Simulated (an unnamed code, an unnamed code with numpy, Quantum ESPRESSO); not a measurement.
# GeBr2 (invented, CdI2 type): Seebeck coefficient, 900 K against n-type doping, fitted and tested on a withheld row

System: GeBr2 (invented, CdI2 type), 1 Ge and 2 Br in the cell, space group P-3m1. Cell as run: a = 3.916, b = 3.916, c = 6.113 Å, angles 90.0, 90.0, 120.0°, 3 atoms.

Method: DFT LDA, scalar-relativistic, plane waves, PseudoDojo norm-conserving pseudopotentials (Quantum ESPRESSO 7.5 and the unnamed code). Semilocal functionals usually give gaps that are too small, and light masses that are too light along with them. Spin–orbit coupling is left out, which can shift and split bands of the heavier elements. The structure was built on a prototype and is not known to exist; its stability against other structures was not tested. The cutoff lies under the value recommended for these files.

Boltzmann transport in rigid bands with a constant relaxation time, without phonon drag. Mean of the diagonal.

The table, with one value held back:

```csv
n-type doping (cm⁻³),"Seebeck coefficient, 900 K (μV/K)"
1.000e17,-727.9
1.000e18,?
3.000e18,-435.9
1.000e19,-334.3
3.000e19,-245.3
1.000e20,-159.1
3.000e20,-104.1
1.000e21,-98.4
```

Fit the rows given and predict the Seebeck coefficient, 900 K at n-type doping = 1.000e18 cm⁻³.

**Law.** For a non-degenerate semiconductor the Seebeck coefficient moves by (k/e) ln 10 = 198 μV/K for each decade of carriers, a straight line in log10 n. Only rows with |S| over 200 μV/K (a picked bound, near the onset of degeneracy) and past any maximum of |S| are used. In symbols, S = c0 + c1 log10 n, with Seebeck coefficient, 900 K in μV/K.

**Fit.** Least squares on 4 rows: the means are 18.4885 for log10 n and -435.85 for the value; the sums about the means are Sxx = 3.45453 and Sxy = 675.019. So c1 = Sxy/Sxx = 195.401 and c0 = -435.85 − c1 × 18.4885 = -4048.52.

```csv
n-type doping (cm⁻³),log10 n,computed,fit,computed − fit
1.000e17,17,-727.9,-726.70,-1.20
3.000e18,18.477,-435.9,-438.10,2.20
1.000e19,19,-334.3,-335.90,1.60
3.000e19,19.477,-245.3,-242.69,-2.61
```

The slope is 195 μV/K a decade, 98 % of the non-degenerate 198.

**Prediction.** At n-type doping = 1.000e18 cm⁻³, log10 n = 18, so the law predicts -531.30 μV/K. The computed value is -530.0 μV/K, 1.30 above the prediction (0.2 % of it). The row lies between fitted rows, so this is an interpolation. The miss is smaller than the rms residual of the fit, 1.98.

Measured cost of this study's runs, whether or not they are used above (unnamed code, LDA, GeBr2, 3 atoms, cutoff 1061.2 eV), all on 4 threads of Arm Neoverse V2, shared host:

| run | k-mesh | dense mesh | runs | wall time |
| --- | --- | --- | --- | --- |
| SCF | 6×6×4 | – | 1 | 1.3 s |
| relaxation of atoms | 9×9×4 | – | 1 | 5 s |
| SCF, dense-mesh levels and bands, from a saved state | 9×9×4 | 18×18×8 | 1 | 15 s |
| SCF and states at listed k-points, from a saved state | 9×9×4 | – | 3 | 2.9 to 14 s each |

[Launcher and loader lines and one remark on files are left out of these logs.]

[Logs are printed without paths, hosts, clocks, repeated set-up lines and the standing remarks that a program may print on its own settings, such as how far it seeks lower states.]

[Hosts, paths, dates, database ids (printed as entryN), source tags and the programs' standing remarks are cut or masked in the printed files.]
